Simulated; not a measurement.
**(BeTe)2(CuBr)1 [001] superlattice, started as zinc blende: phonons and vibrational spectra**

Task: relax (BeTe)2(CuBr)1 [001] superlattice, started as zinc blende, then find its harmonic phonons.

Calculated with an electronic-structure code; DFT PBEsol, scalar-relativistic, plane waves, PAW.

The structure was built from a prototype and need not be the compound's stable phase.

### 1. Set-up

It takes space group Imm2 (No. 44, orthorhombic). The conventional cell has a = 3.995 Å, b = 3.995 Å, c = 16.950 Å, α = 90.00°, β = 90.00°, γ = 90.00°. Nearest to Be lie 2 Te at 2.45 Å and 2 Br at 2.45 Å. Nearest to Be lie 4 Te at 2.45 Å. Br has 2 Cu at 2.45 Å and 2 Be at 2.45 Å nearest. Nearest to Cu lie 2 Br at 2.45 Å and 2 Te at 2.45 Å. Nearest to Te lie 4 Be at 2.45 Å. Nearest to Te lie 2 Cu at 2.45 Å and 2 Be at 2.45 Å. Farther neighbours and most contacts between anions are not listed.

### 2. Rough relaxation

A rough relaxation comes first, because large forces or stress need no tight tolerances yet.

The input, input.yaml:

```yaml
crystal:
  lattice:
    - [2.825, 2.825, 0.0]
    - [-2.825, 2.825, 0.0]
    - [2.825, 0.0, 8.475]
  atoms:
    - { symbol: Be, position: [0.0, 0.0, 0.0] }
    - { symbol: Be, position: [0.333333, 0.666667, 0.333333] }
    - { symbol: Br, position: [0.083333, 0.416667, 0.833333] }
    - { symbol: Cu, position: [0.666667, 0.333333, 0.666667] }
    - { symbol: Te, position: [0.416667, 0.083333, 0.166667] }
    - { symbol: Te, position: [0.75, 0.75, 0.5] }
kpoints:
  mp_grid: { grid: [6, 6, 6] }
hamiltonian:
  xc: pbesol
scf:
  occupations: { method: gaussian, width: 0.1 }
output:
  forces: true
  stress: true
  eigenvalues: true
relax:
  adjacent_minimum: "off"
  f_tol: 0.05
  max_steps: 80
  cell: { stress_tol: 0.5 }
```

Run with:

```
$ dft run input.yaml --threads 8 --pin off --max-ram 14336MiB --backend cpu --events-out ev --progress --plain --runs-dir out
```

Numbers of over 12 decimals in the logs are rounded to 6 here.

Output:

```text
[...]
- [2.795410, 2.795410, 0]
    - [-2.863279, 2.863279, 0]
    - [2.829345, -0.033935, 8.317285]
  atoms:
    - { symbol: Be, position: [-0.000710041, 0.000710041, 0.00142008] }
    - { symbol: Be, position: [0.333692, 0.666308, 0.332616] }
    - { symbol: Br, position: [0.074198, 0.425802, 0.851604] }
    - { symbol: Cu, position: [0.669950, 0.330050, 0.660100] }
    - { symbol: Te, position: [0.419554, 0.080446, 0.160892] }
    - { symbol: Te, position: [0.753316, 0.746684, 0.493368] }
[key lines of the parts left out:]
SCF converged after 5 iterations
Free energy (F): -23310.486880 eV
Fermi energy:    8.435945 eV
P = ⅓ Tr σ = 0.0351 GPa (0.351 kbar)
```

The job ended after 24 s (8 threads of Arm Neoverse V1, shared host; peak memory 0.68 GiB; 3 min of CPU time).

Step by step:

```
step  energy less that of the first step (eV)  largest force component (eV/Å)  pressure (GPa)  volume (Å³)
   1                                   0.0000                          0.9046           -0.91       135.27
   2                                  -0.0789                          0.6356            1.66       129.35
   3                                  -0.1284                          0.1838            0.04       132.59
   4                                  -0.1317                          0.1235            0.02       132.78
   5                                  -0.1342                          0.0107            0.04       133.14
  6*                                  -0.1338                          0.0107            0.04       133.14
```

Relaxation steps marked * repeat the geometry before them on a plane-wave basis chosen anew for their cell, so energy and pressure can jump there.

Forces are held to the 4 operations that the run works with; a distortion that breaks them can't arise in this run.

```
conventional cell, symmetrised  before   after  change
                         a (Å)   3.995   3.953  -1.0 %
                         b (Å)   3.995   4.049  +1.4 %
                         c (Å)  16.950  16.635  -1.9 %
              volume (Å³/atom)   22.55   22.19  -1.6 %
```

The atoms that moved most (Å, as changes of fractional coordinates times the final cell):

```
atom     dx     dy      dz  length
 Br3  0.000  0.000   0.152   0.152
 Te6  0.000  0.000  -0.055   0.055
 Cu4  0.000  0.000  -0.055   0.055
 Te5  0.000  0.000  -0.048   0.048
 Be1  0.000  0.000   0.012   0.012
 Be2  0.000  0.000  -0.006   0.006
```

Final coordinates:

```xyz
6
Lattice="2.7954 2.7954 0.0000 -2.8633 2.8633 0.0000 2.8293 -0.0339 8.3173" Properties=species:S:1:pos:R:3 pbc="T T T"
Be    0.0000    0.0000    0.0118
Be   -0.0339    2.8293    2.7665
Br    1.3977    1.3977    7.0830
Cu    2.7954    2.7954    5.4902
Te    1.3977    1.3977    1.3382
Te    1.3638    4.2270    4.1035
```

This step gave:

| Property | Result |
| --- | --- |
| pressure | 0.03511 GPa |
| volume per atom | 22.19 Å³ |
| gap on the k-mesh | 0.5111 eV |
| direct gap on mesh | 0.5199 eV |

In this step the volume went from 22.55 to 22.19 Å³/atom.

### 3. Relaxation

The cell and atoms are relaxed, since residual forces and stress would shift the frequencies.

The input, input.yaml:

```yaml
crystal:
  lattice:
    - [2.7954097964, 2.7954097964, 0.0]
    - [-2.8632793552, 2.8632793552, 0.0]
    - [2.8293445758, -0.0339347794, 8.3172845434]
  atoms:
    - { symbol: Be, position: [-0.0007100406, 0.0007100406, 0.0014200811] }
    - { symbol: Be, position: [0.3336919287, 0.6663080713, 0.3326161425] }
    - { symbol: Br, position: [0.0741981498, 0.4258018502, 0.8516037004] }
    - { symbol: Cu, position: [0.6699498295, 0.3300501705, 0.6601003409] }
    - { symbol: Te, position: [0.4195540306, 0.0804459694, 0.1608919388] }
    - { symbol: Te, position: [0.7533161019, 0.7466838981, 0.4933677962] }
kpoints:
  mp_grid: { grid: [8, 8, 8] }
hamiltonian:
  xc: pbesol
scf:
  occupations: { method: gaussian, width: 0.02 }
output:
  forces: true
  stress: true
  eigenvalues: true
  write_density: true
  write_potential: true
  elf: true
  volumetric_format: npy
relax:
  adjacent_minimum: "off"
  f_tol: 0.005
  max_steps: 80
  cell: { stress_tol: 0.05 }
```

Output:

```text
[...]
Crystal: 6 atoms, lattice volume = 133.144 Å³
Basis set: ecut = 420 eV, 2603 PW (Γ), exchange–correlation on 54×60×120 points (8 copies of the dense FFT grid, shifted against one another)
Bands: 38, of which v1, the nominal top of the filled ones, is band 31 counted from 1 (30 counted from 0)
Symmetry: 4 space group operations
[...]
k-points: 95 of 512 (time reversal used)
[...]
SCF iter   1: F=—  HF=-23310.501270 eV  |F-HF|=—  |Δ(HF+E_count)|=         —  Δρ=5.05e-3  dr2=4.26e-2  ethr=1.77e-3  ⟨swp⟩=8.6  Hψ=17253  notcnv=0
[...]
SCF iter   8: F=-23310.492143 eV  HF=-23310.492143 eV  |F-HF|=8.66e-9  |Δ(HF+E_count)|=   1.85e-7  Δρ=4.02e-6  dr2=3.91e-8  ethr=1.61e-10  ⟨swp⟩=15.9  Hψ=30670  notcnv=0
SCF 1 converged in 8 iterations: F = -23310.492143 eV  dr2 = 3.91e-8
[...]
relax step   1: F+E_penalty+E_count = -23310.49214312 eV  Δ(F+E_penalty+E_count) = +0.000e0 eV  max|allowed force component| = 1.190e-2 eV/Å  Δτ_max = 0.0000 Å  P = +0.026 GPa  Ω = 133.144 Å³  (8 SCF iters, dr2 threshold 1.00e-7 eV, accepted)
Crystal: 6 atoms, lattice volume = 133.171 Å³
[...]
SCF iter   6: F=-23310.492161 eV  HF=-23310.492161 eV  |F-HF|=1.24e-9  |Δ(HF+E_count)|=   3.91e-9  Δρ=1.97e-6  dr2=4.51e-9  ethr=1.43e-11  ⟨swp⟩=8.9  Hψ=21974  notcnv=0
SCF 2 converged in 6 iterations: F = -23310.492161 eV  dr2 = 4.51e-9
relax step   2: F+E_penalty+E_count = -23310.49216051 eV  Δ(F+E_penalty+E_count) = -1.740e-5 eV  max|allowed force component| = 8.300e-3 eV/Å  Δτ_max = 0.0030 Å  P = +0.006 GPa  Ω = 133.171 Å³  energy of the carried Pulay correction = -5.397e-6 eV  (6 SCF iters, dr2 threshold 8.85e-9 eV, accepted)
Crystal: 6 atoms, lattice volume = 133.185 Å³
[...]
SCF iter   5: F=-23310.492165 eV  HF=-23310.492165 eV  |F-HF|=4.69e-10  |Δ(HF+E_count)|=  2.11e-10  Δρ=1.14e-6  dr2=2.48e-9  ethr=6.94e-12  ⟨swp⟩=6.8  Hψ=22536  notcnv=0
SCF 3 converged in 5 iterations: F = -23310.492165 eV  dr2 = 2.48e-9
relax step   3: F+E_penalty+E_count = -23310.49216512 eV  Δ(F+E_penalty+E_count) = -4.603e-6 eV  max|allowed force component| = 1.018e-3 eV/Å  Δτ_max = 0.0011 Å  P = +0.001 GPa  Ω = 133.185 Å³  energy of the carried Pulay correction = -7.958e-6 eV  (5 SCF iters, dr2 threshold 4.31e-9 eV, accepted)
[...]
SCF iter   6: F=-23310.492173 eV  HF=-23310.492173 eV  |F-HF|=4.37e-11  |Δ(HF+E_count)|=  7.28e-11  Δρ=2.16e-7  dr2=5.12e-11  ethr=1.00e-12  ⟨swp⟩=7.0  Hψ=18473  notcnv=0
SCF 4 converged in 6 iterations: F = -23310.492173 eV  dr2 = 5.12e-11
relax step   4: F+E_penalty+E_count = -23310.49217305 eV  Δ(F+E_penalty+E_count) = -7.934e-6 eV  max|allowed force component| = 1.005e-3 eV/Å  Δτ_max = 0.0000 Å  P = +0.001 GPa  Ω = 133.185 Å³  stress off target by 3.97e-3 GPa  SCF on the basis re-selected at this cell (its energy is not comparable with the rows above)  (6 SCF iters)
basis re-selected at this cell: Δ(F+E_penalty+E_count) = -7.934e-6 eV, ΔP = -0.000 GPa vs the last step (what re-selecting the basis moved, of the pressure what is left beyond the Pulay correction that the steps carried, after the strain that the cell walked since its last selection, with what the two solves' SCF thresholds leave and, on support functions, any second-order correction that the steps lacked; it is no m [...]
SCF converged after 6 iterations
Free energy (F): -23310.492173 eV
[...]
Internal energy: -23310.492173 eV  (E = F + TS)
E sigma→0 (E₀):  -23310.492173 eV
Fermi energy:    8.415132 eV
[...]
--- Forces (eV/Å), atoms counted from 1 ---
  atom   1  Be    -0.00000000    -0.00000000    -0.00049771
  atom   2  Be     0.00000000    -0.00000000     0.00048014
  atom   3  Br    -0.00000000    -0.00000000     0.00021480
  atom   4  Cu     0.00000000    -0.00000000     0.00031278
  atom   5  Te     0.00000000     0.00000000     0.00049458
  atom   6  Te     0.00000000    -0.00000000    -0.00100535
  max |Σ_I F_I| component: 7.70e-7 eV/Å
--- Stress (GPa, compression-positive) ---
        0.000181      -0.000628       0.000000
       -0.000628       0.000181      -0.000000
        0.000000      -0.000000       0.003967
  P = ⅓ Tr σ = 0.0014 GPa (0.014 kbar)
--- Band table (eV; the first three rows and the last of 95) ---
  k-point 0: bands = [... 27 lower, 5.8728, 7.2508, 7.3096, 8.1484, 8.6678, 9.6582, 10.0377, 11.0510, ... 3 higher]
  k-point 1: bands = [... 27 lower, 5.8728, 7.1388, 7.2566, 8.0982, 8.7231, 9.7084, 10.0805, 11.0484, ... 3 higher]
  k-point 2: bands = [... 27 lower, 5.9942, 6.9163, 7.1151, 7.9814, 8.8073, 9.8039, 10.1857, 11.1349, ... 3 higher]
  k-point 94: bands = [... 27 lower, 5.9621, 6.0300, 6.0404, 6.2106, 9.7440, 10.1025, 10.5769, 11.0668, ... 3 higher]
--- Relaxed structure (3 steps of the walk, 3 accepted, 1 SCFs on fresh bases) ---
[...]
cell:  # Å, volume = 133.1846 Å³
    - [2.796097, 2.796097, 0]
    - [-2.863142, 2.863142, 0]
    - [2.829620, -0.033522, 8.318190]
  atoms:
    - { symbol: Be, position: [-0.000756341, 0.000756341, 0.00151268] }
    - { symbol: Be, position: [0.333806, 0.666194, 0.332389] }
    - { symbol: Br, position: [0.074112, 0.425888, 0.851776] }
    - { symbol: Cu, position: [0.669891, 0.330109, 0.660219] }
    - { symbol: Te, position: [0.419559, 0.080441, 0.160881] }
    - { symbol: Te, position: [0.753389, 0.746611, 0.493222] }
```

It took 33 s on 8 threads; peak memory 0.83 GiB.

Little changed from the start: no atom moved by 0.005 Å and no cell edge by 0.1 %.

Numbers from this step:

```
pressure           : 0.001443 GPa
gap on the k-mesh  : 0.5065 eV
volume per atom    : 22.20 Å³
direct gap on mesh : 0.5195 eV
```

Valence density in the ac plane of the conventional cell at fractional y = 0.500, with atoms of Be and Br and Cu and Te within 0.2 Å of it. It is the smooth field of the valence electrons, not physical close to the nuclei.

Ten steps, logarithmic in the rise over the least value, from '_' (0 e/Å³) to '@' (29 e/Å³), each cell a mean:
```
____________________________
____________________________
____________________________
____________________________
________..::::::::....______
____....--++####**==::..____
__....::--++####**==::......
__........::::::::........__
____________________________
____________________________
____________________________
____________________________
________..::::::::::..______
______..----::..::--::..____
::......::--------::::....::
@@%%==::..............--**@@
@@##==..____________..::**%%
::....__________________....
____________________________
____________________________
________..::::::::....______
____....--++####**==::..____
__....::--++####**==::......
__........::::::::........__
```
Columns run along a (4.0 Å), rows up along c (16.6 Å), edges of the conventional cell, whose origin can differ from the input's. Atoms in or near the plane, at fractional coordinates: Be at (0.00, 0.00), Be at (0.00, 0.67), Br at (0.50, 0.43), Cu at (0.00, 0.33), Te at (0.50, 0.08), Te at (0.50, 0.75).

ELF in the ac plane of the conventional cell at fractional y = 0.500, with atoms of Be and Br and Cu and Te within 0.2 Å of it. It is the smooth field of the valence electrons, not physical close to the nuclei.

Ten even steps from '0' (0.01) to '9' (0.86), each cell a mean:
```
00245444444310
11000000000011
00000000000000
00012344432000
01356655665420
13665310135652
46886311247885
02798766689851
01244433344310
33210000001123
11000000000001
00001344321000
00268988887410
02599610389741
11258976897411
64212456531135
64221100011235
22211000001222
11100000000011
00001233321000
00245665665310
13665210135652
46986311247985
03899766689961
```
Columns run along a (4.0 Å), rows up along c (16.6 Å), edges of the conventional cell, whose origin can differ from the input's. Atoms in or near the plane, at fractional coordinates: Be at (0.00, 0.00), Be at (0.00, 0.67), Br at (0.50, 0.43), Cu at (0.00, 0.33), Te at (0.50, 0.08), Te at (0.50, 0.75).

Electrostatic potential energy in the ac plane of the conventional cell at fractional y = 0.500, with atoms of Be and Br and Cu and Te within 0.2 Å of it. With pseudopotentials it is smooth inside the atoms' cores, unlike the true potential.

Ten even steps from '_' (-45 eV) to '@' (16 eV), each cell a mean:
```
--==**%%%%@@@@@@@@%%%%##++--
%%%%%%%%@@@@@@@@@@@@@@%%%%%%
@@@@@@@@@@@@@@@@@@@@@@@@@@@@
@@@@@@@@@@@@@@@@@@@@@@@@@@@@
@@@@@@%%%%##******##%%%%@@@@
@@@@%%##++%%@@@@@@##**%%%%@@
##%%%%##++##@@@@%%****##%%%%
..--**%%%%####**####%%##++::
--==**%%%%@@@@@@@@@@%%##++--
%%%%%%@@@@@@@@@@@@@@@@%%%%%%
@@@@@@@@@@@@@@@@@@@@@@@@@@@@
@@@@@@@@@@@@%%%%%%@@@@@@@@@@
@@@@@@%%##**==--==**%%%%@@@@
@@@@%%%%==________..**%%%%@@
####%%%%**--....::==##%%%%##
__..==##%%%%%%%%%%%%%%**::__
__..==##%%@@@@@@@@@@%%**--..
##%%%%@@@@@@@@@@@@@@@@@@%%%%
@@@@@@@@@@@@@@@@@@@@@@@@@@@@
@@@@@@@@@@@@@@@@@@@@@@@@@@@@
@@@@@@%%####******##%%%%@@@@
@@%%%%##++%%@@@@@@**++##%%@@
##%%%%##++##@@@@%%****##%%##
..--**######****####%%##==::
```
Columns run along a (4.0 Å; values clipped at the 3rd and 97th percentile), rows up along c (16.6 Å), edges of the conventional cell, whose origin can differ from the input's. Atoms in or near the plane, at fractional coordinates: Be at (0.00, 0.00), Be at (0.00, 0.67), Br at (0.50, 0.43), Cu at (0.00, 0.33), Te at (0.50, 0.08), Te at (0.50, 0.75).

In this step the volume went from 22.19 to 22.20 Å³/atom.

### 4. Relaxing to small forces for the phonons

Phonons need a cell at rest on their own settings, so the relaxation is repeated with tight tolerances on forces and stress, using the mesh and the filling of the phonon run that follows.

The input, input.yaml:

```yaml
crystal:
  lattice:
    - [2.7960973981, 2.7960973981, 0.0]
    - [-2.8631417791, 2.8631417791, 0.0]
    - [2.8296195886, -0.0335221905, 8.3181901128]
  atoms:
    - { symbol: Be, position: [-0.000756341, 0.000756341, 0.0015126821] }
    - { symbol: Be, position: [0.3338057164, 0.6661942836, 0.3323885672] }
    - { symbol: Br, position: [0.0741120211, 0.4258879789, 0.8517759579] }
    - { symbol: Cu, position: [0.6698905572, 0.3301094428, 0.6602188857] }
    - { symbol: Te, position: [0.4195592767, 0.0804407233, 0.1608814467] }
    - { symbol: Te, position: [0.7533887698, 0.7466112302, 0.4932224604] }
kpoints:
  mp_grid: { grid: [8, 8, 8] }
hamiltonian:
  xc: pbesol
scf:
  occupations: { method: fixed }
output:
  forces: true
  stress: true
  eigenvalues: true
relax:
  adjacent_minimum: "off"
  f_tol: 0.001
  max_steps: 60
  cell: { stress_tol: 0.01 }
```

Output:

```text
[...]
Crystal: 6 atoms, lattice volume = 133.185 Å³
Basis set: ecut = 420 eV, 2603 PW (Γ), exchange–correlation on 54×60×120 points (8 copies of the dense FFT grid, shifted against one another)
Bands: 38, of which v1, the nominal top of the filled ones, is band 31 counted from 1 (30 counted from 0)
Symmetry: 4 space group operations
[...]
k-points: 95 of 512 (time reversal used)
[...]
- [2.796061, 2.796061, 0]
    - [-2.863073, 2.863073, 0]
    - [2.829567, -0.033506, 8.318668]
  atoms:
    - { symbol: Be, position: [-0.000754133, 0.000754133, 0.00150827] }
    - { symbol: Be, position: [0.333800, 0.666200, 0.332400] }
    - { symbol: Br, position: [0.074114, 0.425886, 0.851771] }
    - { symbol: Cu, position: [0.669892, 0.330108, 0.660216] }
    - { symbol: Te, position: [0.419553, 0.080447, 0.160894] }
    - { symbol: Te, position: [0.753395, 0.746605, 0.493210] }
[key lines of the parts left out:]
SCF converged after 10 iterations
Free energy (F): -23310.492173 eV
Fermi energy:    8.161250 eV
P = ⅓ Tr σ = 0.0002 GPa (0.002 kbar)
```

Elapsed: 26 s, on 8 threads; peak memory 0.82 GiB.

Little changed from the start: no atom moved by 0.005 Å and no cell edge by 0.1 %.

This step gave:

```
pressure           : 2.23e-4 GPa
gap on the k-mesh  : 0.5062 eV
direct gap on mesh : 0.5192 eV
```

The largest force component left is 0.58 meV/Å and the pressure is 0.000 GPa, within the tolerances set. The cell now holds 22.20 Å³/atom.

(Continued in part 2 of 2.)

[Logs are printed without paths, hosts, clocks, repeated set-up lines and the standing remarks that a program may print on its own settings, such as how far it seeks lower states.]

[Hosts, paths, dates, database ids (printed as entryN), source tags and the programs' standing remarks are cut or masked in the printed files.]
